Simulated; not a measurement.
# Tc of ScAlIn in the AlB2 type from its phonons

What Tc do the phonons of ScAlIn in the AlB2 type give, and how does it depend on μ*? The cell shown first is a relaxed one, from steps not shown here.

Calculated with an electronic-structure code; DFT PBEsol, scalar-relativistic, plane waves, PAW; PAW set soft_1.

The structure was built from a prototype and need not be the compound's stable phase.

## 1. The cell after earlier relaxation steps

Symmetry: P-6m2, No. 187, hexagonal system. Conventional cell: a = 4.616 Å, b = 4.616 Å, c = 3.241 Å, α = 90.00°, β = 90.00°, γ = 120.00°. Nearest to Sc lie 6 Al at 3.12 Å and 6 In at 3.12 Å and 2 Sc at 3.24 Å. Nearest to Al lie 3 In at 2.66 Å and 6 Sc at 3.12 Å. Nearest to In lie 3 Al at 2.66 Å and 6 Sc at 3.12 Å. Farther neighbours are not listed.

## 2. Coupling and resistivity: q 3×3×2, k 6×6×8, scattering 8×8×12

The run that gives the couplings also evaluates McMillan's and Allen and Dynes's formulas and, where asked, the Eliashberg equations, over a range of μ*.

File input.yaml:

```yaml
crystal:
  lattice:
    - [4.6155414136, 3.1666e-06, 0.0]
    - [-2.3077734491, 3.9971745331, 0.0]
    - [0.0, 0.0, 3.241044845]
  atoms:
    - { symbol: Sc, position: [0.0, 0.0, 0.0] }
    - { symbol: Al, position: [0.3333333333, 0.6666666667, 0.5] }
    - { symbol: In, position: [0.6666666667, 0.3333333333, 0.5] }
kpoints:
  mp_grid: { grid: [6, 6, 8] }
hamiltonian:
  xc: pbesol
  pseudopotentials: { kind: paw, paw: { folder: soft_1 }, xc_functional: pbe }
scf:
  occupations: { method: methfessel_paxton, width: 0.2 }
output:
  eigenvalues: true
phonons:
  method: dfpt
  qmesh: [3, 3, 2]
  temperatures: { t_max: 1000, t_step: 50 }
  qpath:
    path:
      - [[0.0, 0.0, 0.0], [0.5, 0.0, 0.0], [0.33333333, 0.33333333, 0.0], [0.0, 0.0, 0.0], [0.0, 0.0, 0.5], [0.5, 0.0, 0.5], [0.33333333, 0.33333333, 0.5], [0.0, 0.0, 0.5]]
      - [[0.5, 0.0, 0.5], [0.5, 0.0, 0.0]]
      - [[0.33333333, 0.33333333, 0.5], [0.33333333, 0.33333333, 0.0]]
    npoints: 10
  electrical_resistivity:
    mesh: [8, 8, 12]
    temperatures: [20.0, 50.0, 77.0, 100.0, 150.0, 200.0, 300.0, 400.0, 600.0, 800.0]
  superconductivity: { mesh: [8, 8, 12] }
```

Started as:

```console
$ dft run input.yaml --threads 4 --pin off --max-ram 12288MiB --backend cpu --events-out ev --progress --plain --runs-dir out
```

Numbers of over 12 decimals in the logs are rounded to 6 here.

What it wrote:

```text
Engine: dft, aarch64-unknown-linux-gnu
Pseudopotentials: kind: paw
Pseudopotential: Sc, paw, valence charge 11, recommended cutoff 420 eV (normal), soft_1/Sc.paw
Pseudopotential: Al, paw, valence charge 3, recommended cutoff 420 eV (normal), soft_1/Al.paw
Pseudopotential: In, paw, valence charge 13, recommended cutoff 420 eV (normal), soft_1/In.paw
Functional definition: PBEsol
  exchange = pbesol_x
  correlation = pbesol_c
Crystal: 3 atoms, lattice volume = 59.794 Å³
Basis set: ecut = 420 eV, 1169 PW (Γ), exchange–correlation on 64×64×48 points (8 copies of the dense FFT grid, shifted against one another)
Bands: 18, of which v1, the nominal top of the filled ones, is band 14 counted from 1 (13 counted from 0)
Symmetry: 12 space group operations
k-points: 35 of 288 (time reversal used)
Non-local potential: Sc, projectors of the file, l = 0: 3, l = 1: 2, l = 2: 3, l = 3: 1
Non-local potential: Al, projectors of the file, l = 0: 2, l = 1: 2, l = 2: 1
Non-local potential: In, projectors of the file, l = 0: 2, l = 1: 2, l = 2: 2, l = 3: 1
PAW form: soft (Blöchl's): semilocal exchange-correlation on the pseudo side does not see the compensation charge
PAW frozen core: Sc, regenerated for the run's functional, and the local potential with it (the file was generated under x = pbe(κ = 0.804, μ = 0.219515), c = pbe(β = 0.066725))
PAW frozen core: Al, regenerated for the run's functional, and the local potential with it (the file was generated under x = pbe(κ = 0.804, μ = 0.219515), c = pbe(β = 0.066725))
PAW frozen core: In, regenerated for the run's functional, and the local potential with it (the file was generated under x = pbe(κ = 0.804, μ = 0.219515), c = pbe(β = 0.066725))
PAW one-centre angular grid: Sc, 590 points (default); XC on 64 Gauss nodes
PAW one-centre angular grid: Al, 110 points (default); XC on 64 Gauss nodes
PAW one-centre angular grid: In, 590 points (default); XC on 64 Gauss nodes
Initial density: superposition of atomic densities (chi_scale 0.1, normalization cell, long waves kept (reshape's long-wave potential 0.00 eV rms))
Initial wavefunctions: pseudopotential atomic-orbital guess
Functional: x = pbesol(κ = 0.804, μ = 0.123457), c = pbesol(β = 0.046)
SCF iter   1: F=—  HF=-8163.189135 eV  |F-HF|=—  |Δ(HF+E_count)|=         —  Δρ=3.98e-2  dr2=2.01e0  ethr=3.10e-3  ⟨swp⟩=5.1  Hψ=2898  notcnv=0
preconditioner: auto → none  [metal: Δε(μ)=0.099 eV  Ē_g=9.933 eV  σ=0.200 eV  W_gap=0.37  n_scr=8 (ndim 8)  ℏωp=20.9 eV  f_vac=0.000  D(μ)=1.66/eV (n_scr^D=8)  sad-step TF]
SCF iter   2: F=—  HF=-8162.740660 eV  |F-HF|=—  |Δ(HF+E_count)|=   4.48e-1  S|Δr|=    0.00e0  Δρ=2.34e-2  dr2=7.24e-1  ethr=3.10e-3  ⟨swp⟩=2.0  Hψ=1394  notcnv=0
SCF iter   3: F=—  HF=-8162.565657 eV  |F-HF|=—  |Δ(HF+E_count)|=   1.75e-1  S|Δr|=    0.00e0  Δρ=5.60e-3  dr2=2.98e-2  ethr=2.68e-3  ⟨swp⟩=2.1  Hψ=1004  notcnv=0
SCF iter   4: F=—  HF=-8162.558564 eV  |F-HF|=—  |Δ(HF+E_count)|=   7.09e-3  S|Δr|=    0.00e0  Δρ=1.46e-3  dr2=1.19e-3  ethr=1.10e-4  ⟨swp⟩=2.2  Hψ=1160  notcnv=0
SCF iter   5: F=—  HF=-8162.558664 eV  |F-HF|=—  |Δ(HF+E_count)|=   9.93e-5  S|Δr|=    0.00e0  Δρ=3.00e-4  dr2=8.25e-5  ethr=4.41e-6  ⟨swp⟩=2.1  Hψ=797  notcnv=0
SCF iter   6: F=—  HF=-8162.558663 eV  |F-HF|=—  |Δ(HF+E_count)|=   1.19e-6  S|Δr|=    0.00e0  Δρ=4.27e-5  dr2=6.67e-7  ethr=3.06e-7  ⟨swp⟩=2.1  Hψ=787  notcnv=0
SCF iter   7: F=—  HF=-8162.558662 eV  |F-HF|=—  |Δ(HF+E_count)|=   3.09e-7  S|Δr|=    0.00e0  Δρ=7.72e-6  dr2=2.04e-8  ethr=2.47e-9  ⟨swp⟩=2.1  Hψ=941  notcnv=0
SCF iter   8: F=—  HF=-8162.558662 eV  |F-HF|=—  |Δ(HF+E_count)|=   2.71e-8  S|Δr|=    0.00e0  Δρ=1.40e-6  dr2=9.95e-10  ethr=7.55e-11  ⟨swp⟩=2.0  Hψ=1037  notcnv=0
SCF iter   9: F=-8162.558662 eV  HF=-8162.558662 eV  |F-HF|=1.82e-12  |Δ(HF+E_count)|=  4.37e-10  S|Δr|=    0.00e0  Δρ=1.39e-7  dr2=6.33e-12  ethr=1.00e-12  ⟨swp⟩=4.3  Hψ=2957  notcnv=0
SCF 1 converged in 9 iterations: F = -8162.558662 eV  dr2 = 6.33e-12
  greatest PAW one-centre occupation: 0.998 electrons in one spin orbital (limit 2), on the Sc atom at site 0 (counted from 0), in its partial waves of l = 0
phonons: the bands overlap, so this run is a metal and interpolates without the dipole-dipole term. If the crystal is really an insulator or semiconductor, its LO-TO splitting is missing
NSCF: frozen V_eff on 35 k-points
NSCF: frozen V_eff on 100 k-points
DFPT response loops at q = (0, 0, 0) (fractional): preconditioner auto → Kerker (q_TF=auto, 2.390 Å⁻¹) (partly filled bands, converged f_vac=0.000); β = 1.00, the filter's whole step (`scf.mixing.beta` (0.50) is not read by the response loops under this deck's `scf.mixing.preconditioner`; to damp them name `kerker` or `kerker_dos`, under which they read `scf.mixing.beta`, and type it under 1.00, their step now; both keys bind the ground state too); Broyden in place of MSR1
NSCF: frozen V_eff on 200 k-points
DFPT response loops at q = (0, 0, -0.5) (fractional): mixed as the last ones told, above
NSCF: frozen V_eff on 360 k-points
DFPT response loops at q = (0, 0.333333, 0) (fractional): mixed as the last ones told, above
NSCF: frozen V_eff on 360 k-points
DFPT response loops at q = (0, 0.333333, -0.5) (fractional): mixed as the last ones told, above
NSCF: frozen V_eff on 360 k-points
DFPT response loops at q = (0.333333, 0.333333, 0) (fractional): mixed as the last ones told, above
NSCF: frozen V_eff on 360 k-points
DFPT response loops at q = (0.333333, 0.333333, -0.5) (fractional): mixed as the last ones told, above
SCF iter   1: F=—  HF=-8163.189135 eV  |F-HF|=—  |Δ(HF+E_count)|=         —  Δρ=3.98e-2  dr2=2.01e0  ethr=3.10e-3  ⟨swp⟩=5.1  Hψ=2898  notcnv=0
SCF iter   2: F=—  HF=-8162.740660 eV  |F-HF|=—  |Δ(HF+E_count)|=   4.48e-1  S|Δr|=    0.00e0  Δρ=2.34e-2  dr2=7.24e-1  ethr=3.10e-3  ⟨swp⟩=2.0  Hψ=1394  notcnv=0
SCF iter   3: F=—  HF=-8162.565657 eV  |F-HF|=—  |Δ(HF+E_count)|=   1.75e-1  S|Δr|=    0.00e0  Δρ=5.60e-3  dr2=2.98e-2  ethr=2.68e-3  ⟨swp⟩=2.1  Hψ=1004  notcnv=0
SCF iter   4: F=—  HF=-8162.558564 eV  |F-HF|=—  |Δ(HF+E_count)|=   7.09e-3  S|Δr|=    0.00e0  Δρ=1.46e-3  dr2=1.19e-3  ethr=1.10e-4  ⟨swp⟩=2.2  Hψ=1160  notcnv=0
SCF iter   5: F=—  HF=-8162.558664 eV  |F-HF|=—  |Δ(HF+E_count)|=   9.93e-5  S|Δr|=    0.00e0  Δρ=3.00e-4  dr2=8.25e-5  ethr=4.41e-6  ⟨swp⟩=2.1  Hψ=797  notcnv=0
SCF iter   6: F=—  HF=-8162.558663 eV  |F-HF|=—  |Δ(HF+E_count)|=   1.19e-6  S|Δr|=    0.00e0  Δρ=4.27e-5  dr2=6.67e-7  ethr=3.06e-7  ⟨swp⟩=2.1  Hψ=787  notcnv=0
SCF iter   7: F=—  HF=-8162.558662 eV  |F-HF|=—  |Δ(HF+E_count)|=   3.09e-7  S|Δr|=    0.00e0  Δρ=7.72e-6  dr2=2.04e-8  ethr=2.47e-9  ⟨swp⟩=2.1  Hψ=941  notcnv=0
[...]
300.00      3.5903e1              no      4.2348e1      4.2348e1      2.3013e1        3.7731e1          3.5577e1
    400.00      4.8676e1              no      5.7382e1      5.7382e1      3.1263e1        5.1118e1          4.8204e1
    600.00      7.3393e1              no      8.6371e1      8.6371e1      4.7437e1        7.7155e1          7.2615e1
    800.00      9.7376e1              no      1.1447e2      1.1447e2      6.3186e1        1.0275e2          9.6323e1
  mean free path at 20 K (of a tensor a third of its trace): 1687 nm by what each carries, 1174 by the Fermi surface alone
  Hall coefficient in a weak field at 20 K (a third of the trace): 5.425e-11 m³/C (how far it moves between the two finest meshes is not known); by each state's relaxation time: -3.514e-11 m³/C; by a constant relaxation time: -5.626e-12 m³/C
  mean free path at 50 K (of a tensor a third of its trace): 100 nm by what each carries, 83.8 by the Fermi surface alone
  Hall coefficient in a weak field at 50 K (a third of the trace): -3.332e-11 m³/C (how far it moves between the two finest meshes is not known); by each state's relaxation time: -6.796e-11 m³/C; by a constant relaxation time: -5.504e-12 m³/C
  mean free path at 77 K (of a tensor a third of its trace): 42.3 nm by what each carries, 37.1 by the Fermi surface alone
  Hall coefficient in a weak field at 77 K (a third of the trace): -2.027e-11 m³/C (how far it moves between the two finest meshes is not known); by each state's relaxation time: -4.512e-11 m³/C; by a constant relaxation time: -5.534e-12 m³/C
  mean free path at 100 K (of a tensor a third of its trace): 27.1 nm by what each carries, 24.2 by the Fermi surface alone
  Hall coefficient in a weak field at 100 K (a third of the trace): -8.676e-12 m³/C (how far it moves between the two finest meshes is not known); by each state's relaxation time: -2.702e-11 m³/C; by a constant relaxation time: -5.563e-12 m³/C
  mean free path at 150 K (of a tensor a third of its trace): 15.0 nm by what each carries, 13.7 by the Fermi surface alone
  Hall coefficient in a weak field at 150 K (a third of the trace): 7.421e-12 m³/C (how far it moves between the two finest meshes is not known); by each state's relaxation time: -2.915e-12 m³/C; by a constant relaxation time: -5.437e-12 m³/C
  mean free path at 200 K (of a tensor a third of its trace): 10.5 nm by what each carries, 9.62 by the Fermi surface alone
  Hall coefficient in a weak field at 200 K (a third of the trace): 1.523e-11 m³/C (how far it moves between the two finest meshes is not known); by each state's relaxation time: 8.448e-12 m³/C; by a constant relaxation time: -5.223e-12 m³/C
  mean free path at 300 K (of a tensor a third of its trace): 6.58 nm by what each carries, 6.09 by the Fermi surface alone
  Hall coefficient in a weak field at 300 K (a third of the trace): 2.131e-11 m³/C (how far it moves between the two finest meshes is not known); by each state's relaxation time: 1.765e-11 m³/C; by a constant relaxation time: -5.535e-12 m³/C
  mean free path at 400 K (of a tensor a third of its trace): 4.83 nm by what each carries, 4.49 by the Fermi surface alone
  Hall coefficient in a weak field at 400 K (a third of the trace): 2.250e-11 m³/C (how far it moves between the two finest meshes is not known); by each state's relaxation time: 2.079e-11 m³/C; by a constant relaxation time: -6.868e-12 m³/C
  mean free path at 600 K (of a tensor a third of its trace): 3.18 nm by what each carries, 2.98 by the Fermi surface alone
  Hall coefficient in a weak field at 600 K (a third of the trace): 1.979e-11 m³/C (how far it moves between the two finest meshes is not known); by each state's relaxation time: 2.176e-11 m³/C; by a constant relaxation time: -1.103e-11 m³/C
  mean free path at 800 K (of a tensor a third of its trace): 2.38 nm by what each carries, 2.24 by the Fermi surface alone
  Hall coefficient in a weak field at 800 K (a third of the trace): 1.425e-11 m³/C (how far it moves between the two finest meshes is not known); by each state's relaxation time: 1.990e-11 m³/C; by a constant relaxation time: -1.592e-11 m³/C
  the resistivity times a path that all electrons share, by the Fermi surface of the deck's mesh alone (a third of the trace): 2.262e-15 Ω·m²
  not converged in the mesh (λ; λ_tr; the resistivity at 20 K by 93.46 %; the resistivity at 50 K by 111.01 %; the resistivity at 77 K by 110.07 %; the resistivity at 100 K by 108.47 %; the resistivity at 150 K by 107.67 %; the resistivity at 200 K by 108.65 %; the resistivity at 300 K by 110.63 %; the resistivity at 400 K by 112.12 %; the resistivity at 600 K by 115.11 %; the resistivity at 800 K by 117.77 %): betwe [...]
  vibrations of 18 cells: unjudged by the run; compare a larger repeat
  the changes of the potential over all sites missed a rigid shift's by 0.00 % (the site terms' by 0.04 %)
  between the force constants' wavevectors the phonons are obtained by Fourier interpolation alone: along a vector of fewer than three repeats the shortest translation of the supercell is 6.482 Å, and under 7.500 Å the phonon self-energy is left out by default: enlarge phonons.supercell (under dfpt, phonons.qmesh)
--- Superconductivity: potentials and phonons of a 3×3×2 supercell ---
           mesh         λ    ħω_log (meV)  μ* declared at (meV)
         8×8×12    0.3704          12.757               18.103
          4×4×6    0.4938          12.624               17.363
  λ by the species' shares of the modes' patterns: Sc 0.1198, Al 0.1084, In 0.1421
  with the Fermi level up to 38.4 meV (the hardest mode) off, states and modes as they are: density of states 0.5695 to 0.6281 /eV of one spin and cell, λ 0.3592 to 0.3882
  transition temperature on the deck's mesh (K), isotropic and anisotropic, restricted to the Fermi surface (FSR) and over the full bandwidth (FBW), and the last with the density of states resolved in a narrower window:
        μ*   McMillan   Allen–Dynes      iso. FSR      iso. FBW    aniso. FSR    aniso. FBW  narrow window
      0.08      0.654         0.665         0.564         0.563         0.702         0.700          0.700
      0.10      0.389         0.395         0.325         0.325         0.442         0.442          0.442
      0.12      0.206         0.209         0.169         0.171         0.263         0.264          0.263
      0.13      0.142         0.144         0.117         0.118         0.198         0.199          0.198
      0.14      0.093         0.094    none_found    none_found         0.146         0.148          0.147
      0.16      0.034         0.034    none_found    none_found    none_found    none_found     none_found
      0.20      0.001         0.001    none_found    none_found    none_found    none_found     none_found
  none_found: no transition down to 0.1 K
  isotope coefficients −∂ln Tc/∂ln M under μ* = 0.13, the force constants as they are, of the isotropic transitions restricted to the Fermi surface and over the full bandwidth: Sc -0.063 and -0.065, Al 0.078 and 0.076, In 0.155 and 0.154
  gaps at the Fermi level over the full bandwidth under μ* = 0.1, 0.111 K: 0.029 to 0.107 meV
  gaps at the Fermi level over the full bandwidth under μ* = 0.13, 0.050 K: 0.009 to 0.051 meV
  not converged in the mesh (λ, the transition temperature): between neighbouring meshes, the two finest first, λ moves by 33.31 % and the anisotropic transition temperature over the full bandwidth at μ* = 0.13 by 549.38 %; converged means that the two finest part by at most 2.00 % and 5.00 %
  vibrations of 18 cells: unjudged by the run; compare a larger repeat
  the changes of the potential over all sites missed a rigid shift's by 0.00 % (the site terms' by 0.04 %)
  between the force constants' wavevectors the phonons are obtained by Fourier interpolation alone: along a vector of fewer than three repeats the shortest translation of the supercell is 6.482 Å, and under 7.500 Å the phonon self-energy is left out by default: enlarge phonons.supercell (under dfpt, phonons.qmesh)
[key lines of the parts left out:]
SCF converged after 9 iterations
Free energy (F): -8162.558662 eV
Fermi energy:    10.669653 eV
```

It took 2.6 min on 4 threads of Arm Neoverse V2, shared host; peak memory 0.83 GiB.

Numbers from this step:

```yaml
volume_per_atom: 19.93 Å³/atom
metallic_on_mesh: yes
gap_on_the_k_mesh: 0 eV
zero_point_energy: 0.09411 eV/cell
share_of_imaginary_modes_in_the_plain_interpolation_between_solved_wavevectors: 0
highest_frequency_solved_or_plainly_interpolated: 310.5 cm⁻¹
debye_temperature_second_moment: 350 K
resistivity_at_300_k: 35.9 μΩ cm, mean of the axes
coupling_constant_lambda: 0.3704
density_of_states_at_the_fermi_level: 0.5857 states/eV a spin and cell
log_mean_phonon_energy_omega_log: 12.76 meV
transport_coupling_constant_lambda_tr: 0.3441, 0.3441, 0.5693 (xx, yy, zz)
drude_plasma_energy: 3.019, 3.019, 5.2 eV (xx, yy, zz)
resistivity_times_mean_free_path: 28.25, 28.25, 11.36 × 10⁻¹⁶ Ω m² (xx, yy, zz)
second_moment_phonon_energy_omega: 18.10 meV
```

An empty cell: under 1 mK by a formula, or no transition down to the floor of the Eliashberg search. Transition temperatures:

```tsv
μ*	McMillan Tc (K)	Allen–Dynes Tc (K)	isotropic Fermi-surface Tc (K)	isotropic full bandwidth Tc (K)	anisotropic Fermi-surface Tc (K)	anisotropic full bandwidth Tc (K)	anisotropic narrow window Tc (K)
0.08	0.654	0.665	0.564	0.563	0.702	0.7	0.7
0.1	0.389	0.395	0.325	0.325	0.442	0.442	0.442
0.12	0.206	0.209	0.169	0.171	0.263	0.264	0.263
0.13	0.142	0.144	0.117	0.118	0.198	0.199	0.198
0.14	0.0931	0.0943	-	-	0.146	0.148	0.147
0.16	0.0336	0.034	-	-	-	-	-
0.2	0.00131	0.00133	-	-	-	-	-
```

(Part 1 of 2 ends here.)

[Logs are printed without paths, hosts, clocks, repeated set-up lines and the standing remarks that a program may print on its own settings, such as how far it seeks lower states.]

[Hosts, paths, dates, database ids (printed as entryN), source tags and the programs' standing remarks are cut or masked in the printed files.]
